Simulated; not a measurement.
**One crystal, many levels of theory: H6PbCBr3N (CH3NH3PbBr3)**

What gap does each level of theory give for H6PbCBr3N (CH3NH3PbBr3), and in what time?

Calculated with an electronic-structure code; density functionals, hybrids and G0W0, plane waves, PAW.

The structure was built from a prototype and need not be the compound's stable phase.

### 1. The starting structure

The cell holds 12 atoms: 1 C, 1 N, 6 H, 1 Pb and 3 Br. Its edges and angles: a = 5.822 Å, b = 5.940 Å, c = 5.756 Å, α = 90.0°, β = 90.0°, γ = 89.4°.

The structure was relaxed with PBEsol-D3(BJ). The runs that relaxed it are not among those shown. Spin-orbit coupling is left out unless a step names it. The default PAW set here is soft_2. Its files were made with PBE.

### 2. PBEsol on the 4×4×4 mesh

Levels along a band path and on the mesh show where this functional puts the band edges.

This step: DFT, PBEsol, plane waves, PAW.

Contents of input.yaml:

```yaml
crystal:
  lattice:
    - [5.8217007782, 0.0333224089, 0.001878272]
    - [0.0333224089, 5.9397387748, -0.0024448972]
    - [0.001878272, -0.0024448972, 5.7563862504]
  atoms:
    - { symbol: C, position: [0.904754525, 0.9537580978, 0.9997996185] }
    - { symbol: "N", position: [0.1328530087, 0.0600692973, 0.0002298244] }
    - { symbol: H, position: [0.9287482693, 0.7701697465, 0.9989957668] }
    - { symbol: H, position: [0.2283001502, 1.0147136115, 0.8531324717] }
    - { symbol: H, position: [0.8109783471, 0.0069867529, 0.8432958432] }
    - { symbol: H, position: [0.1238728213, 0.2349113359, 0.0009987833] }
    - { symbol: H, position: [0.8107593714, 0.0059563642, 0.1567481887] }
    - { symbol: H, position: [0.228161022, 1.0138165528, 0.1468863364] }
    - { symbol: Pb, position: [0.4850996231, 0.4903567489, 0.4999852211] }
    - { symbol: Br, position: [0.4195502469, 0.5449258427, 4.9489e-06] }
    - { symbol: Br, position: [0.4408554398, -0.0133764983, 0.4997478357] }
    - { symbol: Br, position: [-0.0240141387, 0.4169056427, 0.4998727218] }
kpoints:
  mp_grid: { grid: [4, 4, 4] }
  band_path:
    path:
      - [[0.0, 0.0, 0.0], [0.5, 0.0, 0.0], [0.5, 0.5, 0.0], [0.0, 0.0, 0.0], [0.5, 0.5, 0.5], [0.5, 0.0, 0.0]]
      - [[0.5, 0.5, 0.0], [0.5, 0.5, 0.5]]
    npoints: 10
hamiltonian:
  xc: pbesol
scf:
  occupations: { method: fermi_dirac, width: 0.02 }
  n_extra_bands: 8
output:
  eigenvalues: true
  write_density: true
  write_potential: true
  elf: true
  volumetric_format: npy
```

Run with:

```bash
$ dft run input.yaml --threads 3 --pin off --max-ram 92160MiB --backend cuda --events-out ev --progress --plain --runs-dir out --devices 1 --max-vram 13GiB  # rebuilt from the run's record
```

Numbers of over 12 decimals in the logs are rounded to 6 here.

The log of the run:

```text
scf.n_extra_bands = 8 over 25 filled bands (N_el = 50.0): the run solves 33 bands
GPUs: using 1 of 1 available (devices: 1).
Engine: dft, x86_64-unknown-linux-gnu
Pseudopotentials: kind: paw
Pseudopotential: C, paw, valence charge 4, recommended cutoff 420 eV (normal), C.paw
Pseudopotential: N, paw, valence charge 5, recommended cutoff 420 eV (normal), N.paw
Pseudopotential: H, paw, valence charge 1, recommended cutoff 420 eV (normal), H.paw
Pseudopotential: Pb, paw, valence charge 14, recommended cutoff 420 eV (normal), Pb.paw
Pseudopotential: Br, paw, valence charge 7, recommended cutoff 420 eV (normal), Br.paw
Functional definition: PBEsol
  exchange = pbesol_x
  correlation = pbesol_c
device memory: the entry about to start is reckoned to put 3.2 GiB on a device that reports 72.3 GiB free (of which the cap on the GPU budget leaves the run 13.0 GiB)
GPU FFT provider: cuFFT
GPU libraries: cuBLAS 13.8.2, cuFFT 12.4.0, cuSOLVER 12.3.4
Crystal: 12 atoms, lattice volume = 199.046 Å³
Basis set: ecut = 420 eV, 3881 PW (Γ)
Bands: 33, of which v1, the nominal top of the filled ones, is band 25 counted from 1 (24 counted from 0)
Symmetry: 1 space group operations
Space group: P1 (ITA 1), of the structure as read, at distance tolerance 5.8e-5 Å
k-points: 36 of 64 (time reversal used)
Non-local potential: C, projectors of the file, l = 0: 2, l = 1: 2, l = 2: 1
Non-local potential: N, projectors of the file, l = 0: 2, l = 1: 2, l = 2: 1
Non-local potential: H, projectors of the file, l = 0: 2, l = 1: 1
Non-local potential: Pb, projectors of the file, l = 0: 2, l = 1: 2, l = 2: 2, l = 3: 2
Non-local potential: Br, projectors of the file, l = 0: 2, l = 1: 2, l = 2: 2
PAW form: soft (Blöchl's): semilocal exchange-correlation on the pseudo side does not see the compensation charge
PAW frozen core: C, regenerated for the run's functional, and the local potential with it (the file was generated under x = pbe(κ = 0.804, μ = 0.219515), c = pbe(β = 0.066725))
PAW frozen core: N, regenerated for the run's functional, and the local potential with it (the file was generated under x = pbe(κ = 0.804, μ = 0.219515), c = pbe(β = 0.066725))
PAW frozen core: Pb, regenerated for the run's functional, and the local potential with it (the file was generated under x = pbe(κ = 0.804, μ = 0.219515), c = pbe(β = 0.066725))
PAW frozen core: Br, regenerated for the run's functional, and the local potential with it (the file was generated under x = pbe(κ = 0.804, μ = 0.219515), c = pbe(β = 0.066725))
PAW one-centre angular grid: C, 110 points (default); XC on 64 Gauss nodes
PAW one-centre angular grid: N, 110 points (default); XC on 64 Gauss nodes
PAW one-centre angular grid: H, 110 points (default); XC on 64 Gauss nodes
PAW one-centre angular grid: Pb, 590 points (default); XC on 64 Gauss nodes
PAW one-centre angular grid: Br, 110 points (default); XC on 64 Gauss nodes
Initial density: superposition of atomic densities (neutral atoms: chi_scale 0, normalization atom), corrected by the library's trained network
Initial wavefunctions: pseudopotential atomic-orbital guess
GPU buffer pool allocated for 64000 grid points (all kernels)
GPU transforms: local potential and band sums: pruned to the plane-wave sphere, on 40×40×40
Functional: x = pbesol(κ = 0.804, μ = 0.123457), c = pbesol(β = 0.046)
SCF iter   1: F=—  HF=-20689.632482 eV  |F-HF|=—  |Δ(HF+E_count)|=         —  Δρ=3.52e-3  dr2=1.80e-2  ethr=1.77e-3  ⟨swp⟩=8.8  Hψ=6583  notcnv=0  defer=3
preconditioner: auto → Resta (q_TF=auto, 2.167 Å⁻¹)  ε∞=2.8  [insulator: Δε(μ)=1.999 eV  Ē_g=13.532 eV  σ=0.020 eV  W_gap=1.00  n_scr=30 (ndim 8)  ℏωp=18.2 eV  f_vac=0.081  D(μ)=0.00/eV (n_scr^D=0)  ε∞_Penn≈2.8]
SCF iter   2: F=—  HF=-20689.632196 eV  |F-HF|=—  |Δ(HF+E_count)|=   2.86e-4  Δρ=1.59e-3  dr2=4.00e-3  ethr=3.61e-5  ⟨swp⟩=2.4  Hψ=2442  notcnv=0  defer=96
SCF iter   3: F=—  HF=-20689.632340 eV  |F-HF|=—  |Δ(HF+E_count)|=   1.44e-4  Δρ=4.78e-4  dr2=4.50e-4  ethr=8.00e-6  ⟨swp⟩=2.0  Hψ=1910  notcnv=0  defer=96
SCF iter   4: F=—  HF=-20689.632418 eV  |F-HF|=—  |Δ(HF+E_count)|=   7.77e-5  Δρ=1.31e-4  dr2=3.64e-5  ethr=9.00e-7  ⟨swp⟩=2.0  Hψ=1810  notcnv=0  defer=96
SCF iter   5: F=—  HF=-20689.632373 eV  |F-HF|=—  |Δ(HF+E_count)|=   4.46e-5  Δρ=4.73e-5  dr2=4.27e-6  ethr=7.27e-8  ⟨swp⟩=2.0  Hψ=1992  notcnv=0  defer=96
SCF iter   6: F=—  HF=-20689.632377 eV  |F-HF|=—  |Δ(HF+E_count)|=   3.97e-6  Δρ=1.32e-5  dr2=5.13e-7  ethr=8.54e-9  ⟨swp⟩=2.0  Hψ=1991  notcnv=0  defer=96
SCF iter   7: F=-20689.632378 eV  HF=-20689.632378 eV  |F-HF|=4.27e-8  |Δ(HF+E_count)|=   1.09e-6  Δρ=4.23e-6  dr2=4.67e-8  ethr=2.00e-10  ⟨swp⟩=9.8  Hψ=4763  notcnv=0
SCF 1 converged in 7 iterations: F = -20689.632378 eV  dr2 = 4.67e-8
[...]
device memory: the entry about to start is reckoned to put 2.2 GiB on a device that reports 71.6 GiB free (of which the cap on the GPU budget leaves the run 13.0 GiB)
NSCF: frozen V_eff on 62 k-points
SCF converged after 7 iterations
Free energy (F): -20689.632378 eV
Harris-Foulkes:  -20689.632378 eV  (|F-HF|=4.27e-8)
Internal energy: -20689.632378 eV  (E = F + TS)
E sigma→0 (E₀):  -20689.632378 eV
Fermi energy:    3.719422 eV
--- Per-component energies (eV) ---
  E_band       = -300.791045
  E_kinetic    = 992.206534
  E_local      = -2980.353806  (includes V_loc(G=0)·N_el)
  E_nonlocal   = 647.110316
  E_hartree    = 1041.915517
  E_xc         = -1163.052487
  E_vxc        = -647.051465  (∫ρ·V_xc dr)
  E_paw        = -17083.407340  (= ΣΔE_a)
  E_vpaw       = -396.529180  (= ΣTr[D̂ρ^β])
  E_aug_tail   = -0.007462  (compensation charges beyond the density's cutoff)
  E_ewald      = -2144.431778
  E_core_change = 0.388127  (= ΣΔE_core)
  E_smearing   = -0.000000  (= −TS)
  E_closure    = -0.000000  (closes the sum)
  Σ components = -20689.632378   (vs F -20689.632378, Δ=0.00e0)
--- Band table (eV; the first three rows and the last of 36) ---
  k-point 0: bands = [... 21 lower, 0.8959, 0.9607, 1.1636, 1.2544, 6.4981, 7.5793, 7.7715, 8.0262, ... 4 higher]
  k-point 1: bands = [... 21 lower, 0.8714, 0.9761, 1.1842, 1.3025, 6.8280, 7.1343, 7.5493, 8.1341, ... 4 higher]
  k-point 2: bands = [... 21 lower, 0.9658, 1.1005, 1.1953, 1.7076, 5.7505, 7.4186, 8.0511, 8.0652, ... 4 higher]
  k-point 35: bands = [... 21 lower, 1.0960, 1.4429, 1.4446, 2.7197, 4.7228, 4.7575, 5.0398, 7.8733, ... 4 higher]
```

The job ended after 15 s (1 × NVIDIA H100 80GB HBM3 (shared by 6 runs) with 3 threads of AMD EPYC 7R13 (Zen 3), shared host; peak memory 1 GiB).

In the SCF lines HF is the Harris–Foulkes energy and dr2 the Hartree energy of the density residual, in eV; the loop may stop once dr2 is under the threshold and the program's other checks hold. Hψ counts applications of the Hamiltonian.

This step gave:

```
filled bands         : 25
gap                  : 1.995 eV
valence top at       : R
conduction bottom at : k = (0.500, 0.500, 0.450)
least direct gap     : 2.003 eV
```

Over mesh and path the gap is 1.995 eV, from k = (0.500, 0.500, 0.500) to k = (0.500, 0.500, 0.450). The least direct gap found is 2.003 eV, at k = (0.500, 0.500, 0.500). On the 4×4×4 mesh alone the same run gives 2.003 eV, so that mesh misses an edge of PBEsol: 2.003 − 1.995 = +0.008 eV.

### 3. PBEsol+SOC on the 4×4×4 mesh

This run has two-component orbitals with spin-orbit coupling.

This step: DFT, PBEsol with spin-orbit coupling, plane waves, PAW.

Changes to input.yaml since step 2:

```diff
@@ -22,5 +22,8 @@
     path:
-      - [[0.0, 0.0, 0.0], [0.5, 0.0, 0.0], [0.5, 0.5, 0.0], [0.0, 0.0, 0.0], [0.5, 0.5, 0.5], [0.5, 0.0, 0.0]]
-      - [[0.5, 0.5, 0.0], [0.5, 0.5, 0.5]]
-    npoints: 10
+      - [0.0, 0.0, 0.0]
+      - [0.5, 0.0, 0.0]
+      - [0.5, 0.5, 0.0]
+      - [0.5, 0.5, 0.5]
+      - [0.5, 0.5, 0.45]
+    npoints: 1
 hamiltonian:
@@ -28,4 +31,7 @@
 scf:
-  occupations: { method: fermi_dirac, width: 0.02 }
-  n_extra_bands: 8
+  occupations: { method: fixed }
+  n_extra_bands: 16
+magnetization:
+  noncollinear: true
+  spin_orbit: true
 output:
```

The log of the run:

```text
[...]
GPUs: using 1 of 1 available (devices: 1).
[...]
non-collinear run that drives no moment, with spin-orbit: no starting moment large enough to seed its density (crystal.atoms[].spin), no starting occupations that ask for one, no magnetisation constraint and no magnetic field, so the semilocal B_xc is pinned to zero
[...]
GPU FFT provider: cuFFT
GPU libraries: cuBLAS 13.8.2, cuFFT 12.4.0, cuSOLVER 12.3.4
Crystal: 12 atoms, lattice volume = 199.046 Å³
Basis set: ecut = 420 eV, 3881 PW (Γ)
Bands: 66, of which v1, the nominal top of the filled ones, is band 50 counted from 1 (49 counted from 0)
Symmetry: 1 space group operations + 1 with time reversal
[...]
k-points: 36 of 64 (time reversal used)
Projection manifold: j_resolved (fully-relativistic pseudo-atomic orbitals)
[...]
GPU buffer pool allocated for 64000 grid points (all kernels)
[...]
site 7: m = (+0.0000, +0.0000, +0.0000) μB, |m| = 0.0000 μB  (R = 0.43 Å)
  site 8: m = (+0.0000, +0.0000, +0.0000) μB, |m| = 0.0000 μB  (R = 1.19 Å)
  site 9: m = (+0.0000, +0.0000, +0.0000) μB, |m| = 0.0000 μB  (R = 1.05 Å)
  site 10: m = (+0.0000, +0.0000, +0.0000) μB, |m| = 0.0000 μB  (R = 0.98 Å)
  site 11: m = (+0.0000, +0.0000, +0.0000) μB, |m| = 0.0000 μB  (R = 1.19 Å)
Free energy (F): -20728.252518 eV
[...]
Internal energy: -20728.252518 eV  (E = F + TS)
E sigma→0 (E₀):  -20728.252518 eV
Fermi energy:    2.747143 eV
[...]
--- Band table (eV; the first three rows and the last of 36) ---
  k-point 0: bands = [... 46 lower, 1.1592, 1.1592, 1.3436, 1.3436, 6.4725, 6.4725, 7.0024, 7.0024, ... 12 higher]
  k-point 1: bands = [... 46 lower, 1.1102, 1.2558, 1.3049, 1.4192, 6.2219, 6.5993, 6.9644, 7.1126, ... 12 higher]
  k-point 2: bands = [... 46 lower, 1.2482, 1.2482, 1.7482, 1.7482, 5.4073, 5.4073, 7.3978, 7.3978, ... 12 higher]
  k-point 35: bands = [... 46 lower, 1.5335, 1.5335, 2.7471, 2.7471, 3.7498, 3.7498, 5.2044, 5.2044, ... 12 higher]
[key lines of the parts left out:]
SCF converged after 9 iterations
Magnetization: |M| = 0.0000 μB,  M = (+0.0000, +0.0000, +0.0000) μB
```

Elapsed: 8.9 s, on 1 × NVIDIA H100 80GB HBM3 (shared by 6 runs) with 3 threads; peak memory 1.3 GiB; 11 s of CPU time.

Numbers from this step:

```
gap                  : 0.8787 eV
valence top at       : k = (0.500, 0.500, 0.450)
conduction bottom at : k = (0.500, 0.500, 0.450)
least direct gap     : 0.8787 eV
```

Over mesh and listed points the gap is 0.879 eV, direct, at k = (0.500, 0.500, 0.450). On the 4×4×4 mesh alone the same run gives 1.003 eV, so that mesh misses an edge of PBEsol+SOC: 1.003 − 0.879 = +0.124 eV. PBEsol+SOC against PBEsol: 0.879 − 1.995 = −1.116 eV. Mesh, set of files and cutoff are the same, but the valence top lies at another k point, so this need not be the shift of one pair of states. The spin-orbit run sees mesh and listed points alone, so its gap is an upper bound: the coupling can move an edge off these points, the more so as this crystal has no centre of inversion, and the change over the zone, its sign included where it is small, is not known.

### 4. HSE06 on the 4×4×4 mesh

HSE06 mixes in a quarter of exact exchange at short range.

This step: DFT, HSE06, plane waves, PAW.

Changes to input.yaml since step 3:

```diff
@@ -29,14 +29,7 @@
 hamiltonian:
-  xc: pbesol
+  xc: hse06
 scf:
   occupations: { method: fixed }
-  n_extra_bands: 16
-magnetization:
-  noncollinear: true
-  spin_orbit: true
+  n_extra_bands: 8
 output:
   eigenvalues: true
-  write_density: true
-  write_potential: true
-  elf: true
-  volumetric_format: npy
```

The log of the run:

```text
[...]
GPUs: using 1 of 1 available (devices: 1).
[...]
davidson cushion auto → on  (no smearing: the cushion is to keep the highest requested band from converging to the state above it; pin scf.eigensolver.cushion to override)
[...]
GPU FFT provider: cuFFT
GPU libraries: cuBLAS 13.8.2, cuFFT 12.4.0, cuSOLVER 12.3.4
Crystal: 12 atoms, lattice volume = 199.046 Å³
Basis set: ecut = 420 eV, 3881 PW (Γ)
[...]
E sigma→0 (E₀):  -21001.766989 eV
Fermi energy:    2.456297 eV
[...]
--- Band table (eV; the first three rows and the last of 36) ---
  k-point 0: bands = [... 21 lower, 0.1462, 0.2223, 0.4179, 0.5156, 7.0550, 8.1203, 8.3442, 8.5913, ... 4 higher]
  k-point 1: bands = [... 21 lower, 0.1281, 0.2442, 0.4472, 0.6162, 7.3749, 7.6911, 8.1105, 8.7010, ... 4 higher]
  k-point 2: bands = [... 21 lower, 0.2105, 0.3552, 0.4514, 1.2123, 6.2140, 7.9787, 8.6339, 8.6454, ... 4 higher]
  k-point 35: bands = [... 21 lower, 0.3582, 0.7103, 0.7153, 2.4563, 5.1426, 5.1916, 5.4661, 8.4671, ... 4 higher]
[key lines of the parts left out:]
Free energy (F): -21001.766989 eV
```

It took 53 s on 1 × NVIDIA H100 80GB HBM3 (shared by 6 runs) with 3 threads; peak memory 1.8 GiB; 69 s of CPU time.

This step gave:

```yaml
gap: 2.682 eV
valence_top_at: R
conduction_bottom_at: k = (0.500, 0.500, 0.450)
least_direct_gap: 2.686 eV
exact_exchange_fraction: 0.25
```

Over mesh and listed points the gap is 2.682 eV, from k = (0.500, 0.500, 0.500) to k = (0.500, 0.500, 0.450). The least direct gap found is 2.686 eV, at k = (0.500, 0.500, 0.500). On the 4×4×4 mesh alone the same run gives 2.686 eV, so that mesh misses an edge of HSE06: 2.686 − 2.682 = +0.004 eV. HSE06 against PBEsol: 2.682 − 1.995 = +0.687 eV, with the same mesh, files and cutoff, and both edges at the same k points.

(Continued in part 2 of 2.)

[Paths, hosts, dates, memory and timing lines, banners, echoed tables and standing remarks are left out of the program output.]

[Logs are printed without paths, hosts, clocks, repeated set-up lines and the standing remarks that a program may print on its own settings, such as how far it seeks lower states.]

[Runs of the session that timed out or met a known fault of the program may be left out.]

[Cells called generated may have been cut or substituted from an entry of the Crystallography Open Database or the Materials Project.]

[Hosts, paths, dates, database ids (printed as entryN), source tags and the programs' standing remarks are cut or masked in the printed files.]

[Where an RPA ε∞ is given, it is that of the G0W0 mesh and is not shown converged in it. Names of k-points follow the symmetry that the program found, which can be lower than the space group named. Band edges on a path are those of the sampled points; other points can move an edge, and change direct to indirect where valleys lie close.]

[Hybrid gaps are those of their k-mesh and are not shown converged in it.]
